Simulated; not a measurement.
# Glassy Al2O3 (180 atoms): from LDA to hybrid functionals, part 3 of 3

Wanted: a ladder of functionals for glassy Al2O3 (180 atoms) at one geometry.

Kohn-Sham DFT, PBE, PAW (set soft_2), plane waves.

The cell: 72 Al and 108 O. The quench rate of 20 K/ps far exceeds what a furnace or splat quench reaches. The network of bonds at the start is that of the classical potential that made the cell. Only the Γ point is sampled, in a cell whose shortest periodic width is 13 Å.

So far. Step 7 (A run with a doubtful setting): The fault in the input: too few bands (scf.n_extra_bands = 0, scf.occupations.method = "fermi_dirac" and scf.occupations.width = 0.3). The fix is to take out scf.n_extra_bands. Step 8 (With basis.ecutrho_ratio = 9 and basis.ecutwfc = "550 …): Forces differ from the reference by 0.64 meV/Å r.m.s., 0.067 % of their size; the energy by -3.2 meV/atom. It took 1.8 min and 9 cycles; the reference's time can't be set against it, since the two runs asked for unlike analyses.

### Step 10. The reference in detail (continued)

Electrostatic potential energy in the ac plane at fractional y = 0.132, with atoms of Al and O within 0.2 Å of it. With pseudopotentials it is smooth inside the atoms' cores, unlike the true potential.

Values in eV, 13 rows by 16 columns, each cell a mean:
```
 12  11  10   9   9   9  10   9   7  -2  -4   2  10  11  11  12
 11  10   3  -4   0  -2  -7   8   9   8   5   5  10  12  12  12
  0   6  -3  -4  -6  -6 -11   8   8   5  -7  -6   7  11  10   2
 -5  -7 -22  -2   5  10  10   9   9   8   1  -2   7   9   6  -6
  0   4  -7  -1   5   0   6   8   9  11   9   2  -6  -2 -10 -13
 10  10   3  -8  -1 -18 -10  -5   6  11  11   2  -8  -6 -11  -7
  8  10 -13 -14   9  10   2  -3 -13 -18  10  10   8   6   0   1
  3  -2  -8  -2   9  10  11  10   2 -11  -3   7  11  10   4 -14
  5  -7  -7   4   8  10  11  11   3  -6  -7   3  11  11  11   5
 10   7 -17  -7   9   8   1  -1 -11   1   2   8  10  10  11  11
  2   6  -6  -6   4   4  -9  -9   4  10   9   5   2   9   9  -3
  5   6  -7  -6  -3  -8   2   2   7   5   4 -12 -19  10  10   1
 11  10   7   6   8   7  10  10   5  -8  -9   2   8  10  11  11
```
Columns run along a (12.6 Å; values clipped at the 3rd and 97th percentile), rows up along c (12.6 Å). Atoms in or near the plane, at fractional coordinates: Al at (0.22, 0.82), Al at (0.00, 0.73), Al at (0.19, 0.14), Al at (0.62, 0.35), O at (0.14, 0.70), O at (0.75, 0.12), O at (0.18, 0.47), O at (0.56, 0.48), O at (0.93, 0.61), O at (0.37, 0.83).

Mean Löwdin charges: Al +1.36, O -0.84 e (they miss 0.84 % of the electrons, so they add up to more than the cell's charge). The largest share in the top eV of filled states is O p (97 % of the projected weight), and in the lowest eV of empty states Al s (61 % of the projected weight).

### Step 11. Structure statistics

These statistics describe the geometry on which the runs were made.

Density 3.05 g/cm³, 11.10 Å³ an atom.

Pair distribution functions g(r), in bins of 0.2 Å:

| r (Å) | total | O-O | O-Al | Al-Al |
| --- | --- | --- | --- | --- |
| 1.60 | 0.60 | 0.00 | 1.25 | 0.00 |
| 1.80 | 3.34 | 0.00 | 6.96 | 0.00 |
| 2.00 | 0.57 | 0.00 | 1.20 | 0.00 |
| 2.20 | 0.09 | 0.00 | 0.20 | 0.00 |
| 2.40 | 0.13 | 0.21 | 0.12 | 0.00 |
| 2.60 | 0.72 | 1.68 | 0.16 | 0.22 |
| 2.80 | 1.61 | 3.52 | 0.30 | 1.27 |
| 3.00 | 1.50 | 2.44 | 0.43 | 2.57 |
| 3.20 | 1.27 | 1.21 | 0.72 | 3.00 |
| 3.40 | 0.92 | 0.54 | 1.08 | 1.29 |
| 3.60 | 0.86 | 0.45 | 1.19 | 0.77 |
| 3.80 | 0.84 | 0.49 | 1.18 | 0.62 |
| 4.00 | 0.85 | 0.40 | 1.33 | 0.44 |
| 4.20 | 1.05 | 0.52 | 1.54 | 0.78 |
| 4.40 | 1.15 | 0.79 | 1.53 | 0.79 |
| 4.60 | 1.12 | 1.00 | 1.27 | 0.95 |
| 4.80 | 0.98 | 1.31 | 0.71 | 1.03 |
| 5.00 | 0.98 | 1.48 | 0.65 | 0.83 |
| 5.20 | 0.93 | 1.35 | 0.55 | 1.07 |
| 5.40 | 0.98 | 1.29 | 0.67 | 1.20 |
| 5.60 | 1.05 | 1.24 | 0.86 | 1.19 |
| 5.80 | 1.00 | 0.91 | 0.98 | 1.28 |
| 6.00 | 0.97 | 0.80 | 1.06 | 1.13 |
| 6.20 | 1.00 | 0.70 | 1.29 | 0.85 |

Bonds by pair of elements; cutoffs follow the first minimum of g(r), held within bounds set by covalent radii, and pairs that aren't listed don't count as bonded:

| pair A-B | cutoff (Å) | bonds | mean length (Å) | spread (Å) | shortest (Å) | B about A | A about B |
| --- | --- | --- | --- | --- | --- | --- | --- |
| O-Al | 2.33 | 308 | 1.82 | 0.114 | 1.60 | 2.85 | 4.28 |

How many atoms have how many bonded neighbours:

```csv
element,mean,2,3,4,5,6
Al,4.28,0,0,54,16,2
O,2.85,18,88,2,0,0
```

Oxygen atoms by the number of network formers (Si, P, Ge, B, Al, As, Ga) bound to them:

| network formers bound to O | O atoms | per cent |
| --- | --- | --- |
| 0 | 0 | 0 |
| 1 | 0 | 0 |
| 2 | 18 | 16.7 |
| 3 | 88 | 81.5 |
| 4 | 2 | 1.9 |

Network units: each former by its oxygen neighbours and how many of them bridge to another former:

```csv
former,O neighbours,bridging O,atoms
Al,4,4,54
Al,5,5,16
Al,6,6,2
```

Rings of the network by King's shortest-path rule, up to 12 atoms, one path for each pair of neighbours; H, halogens, alkali and alkaline-earth atoms are left out, and the last column divides by all other atoms, bonded or not:

```csv
ring size (atoms),rings,per network atom
4,23,0.128
6,68,0.378
8,143,0.794
10,40,0.222
12,2,0.011
```

First main peaks of g(r), for some of the pairs, lie near 2.8 Å (O-O), 1.8 Å (O-Al) and 3.1 Å (Al-Al). Counting bonds as in the table, 75 % of Al atoms have 4 and 81 % of O atoms have 3 bonded neighbours. 17 % of the oxygens bridge two formers (Al) and 0 % are non-bridging; 82 % join three; 2 % join four. The commonest Al unit has 4 oxygens, 4 of them shared with other formers (54 of 72 atoms). Rings of 8 atoms are the most common (52 % of those counted); sizes run from 4 to 12, where the search stops.

Local excerpt of 10 atoms (numbers count through the whole input) about O79, which has 2 bonded neighbours where the commonest count for O is 3; x, y, z are measured from there.

```csv
atom,x,y,z,distance (Å),bonds,Löwdin charge (e),Fx,Fy,Fz (eV/Å)
O79,0.00,0.00,0.00,0.00,2,-0.89,-1.66,1.06,-0.95
Al7,1.21,-1.00,0.43,1.63,4,1.39,1.29,-0.59,0.79
Al70,-1.59,0.54,0.20,1.70,4,1.36,0.13,-1.34,-0.31
O168,1.07,-0.95,2.25,2.67,3,-0.86,0.31,-0.13,-0.23
O157,-0.83,1.88,-1.80,2.74,3,-0.82,-0.59,-1.19,-0.49
O117,-2.50,-0.38,-1.25,2.83,4,-0.80,2.20,-0.24,0.45
O180,2.72,-0.70,-0.54,2.86,3,-0.84,-0.34,-0.18,0.24
O119,0.87,-2.72,0.35,2.87,3,-0.84,0.07,-1.90,-0.77
O76,-2.41,-0.62,1.50,2.90,3,-0.84,0.75,3.14,0.36
O123,-1.85,2.22,0.64,2.96,3,-0.82,-0.40,1.56,0.06
```

The column of bonds counts only the pairs O-Al within 2.33 Å; other neighbours, such as metal atoms beside each other in a compound, aren't counted, and periodic images can show an atom twice.

### Step 12. Summary of results

* free energy per atom: -556.7640 eV/atom
* pressure: 4.442 GPa
* r.m.s. force component: 0.9606 eV/Å
* gap (highest filled to lowest empty level): 2.901 eV
* wall time of the 6 DFT runs: 23 min

In words: In order of size, the gap is 2.79 eV (LDA), 2.81 eV (PBEsol), 2.90 eV (PBE), 3.53 eV (r2SCAN) and 4.55 eV (HSE06). Among the changes of functional, dispersion, potentials or spin set against this reference, functional LDA moves the forces most, by 103 meV/Å r.m.s. (11 %). The gap changes by +1.65 eV with HSE06.

Filled and empty levels are parted by 2.90 eV (at Γ alone); a semilocal functional tends to put such gaps too low. In a disordered cell it changes from sample to sample, and tail or defect levels can set it. Counting bonds as in the table, 75 % of Al atoms have 4 and 81 % of O atoms have 3 bonded neighbours. 17 % of the oxygens bridge two formers (Al) and 0 % are non-bridging; 82 % join three; 2 % join four.

Caveats: The force components of 0.96 eV/Å r.m.s. reflect the temperature of the frame as well as the gap between the generating potential and DFT. The stress is far from hydrostatic: its diagonal is 6.6, 4.1, 2.7 GPa, compression counted positive. The pressure of 4.4 GPa is that of one thermal frame, in which the classical model's bond lengths enter as well as the volume, without the kinetic term.

Against the measurements quoted at the start:

| quantity | measured | this cell | difference | method of the measurement |
| --- | --- | --- | --- | --- |
| number of O about Al | 4.73 | 4.28 | -9.6 % | 27Al MAS NMR |

The cell differs from the measured neighbour counts by up to 9.6 %. The network comes from the model that made the cell; DFT did not move the atoms, so distances and counts test that model. Our coordination numbers hang on a cutoff, and experiments count neighbours in their own ways.

Measured cost of this study's runs, whether or not they are used above (SCF and DOS, Al2O3, 180 atoms, k-mesh 1×1×1), all on 4 threads of Arm Neoverse V2, shared host:

| level | cutoff | wall time |
| --- | --- | --- |
| PBE | 420 eV | 53 s |
| HSE06 | 420 eV | 17 min |
| r2SCAN | 500 eV | 2 min |
| LDA | 420 eV | 51 s |
| PBEsol | 420 eV | 52 s |
| PBE | 550 eV | 1.8 min |

[Logs are printed without paths, hosts, clocks, repeated set-up lines and the standing remarks that a program may print on its own settings, such as how far it seeks lower states.]

[Hosts, paths, dates, database ids (printed as entryN), source tags and the programs' standing remarks are cut or masked in the printed files.]
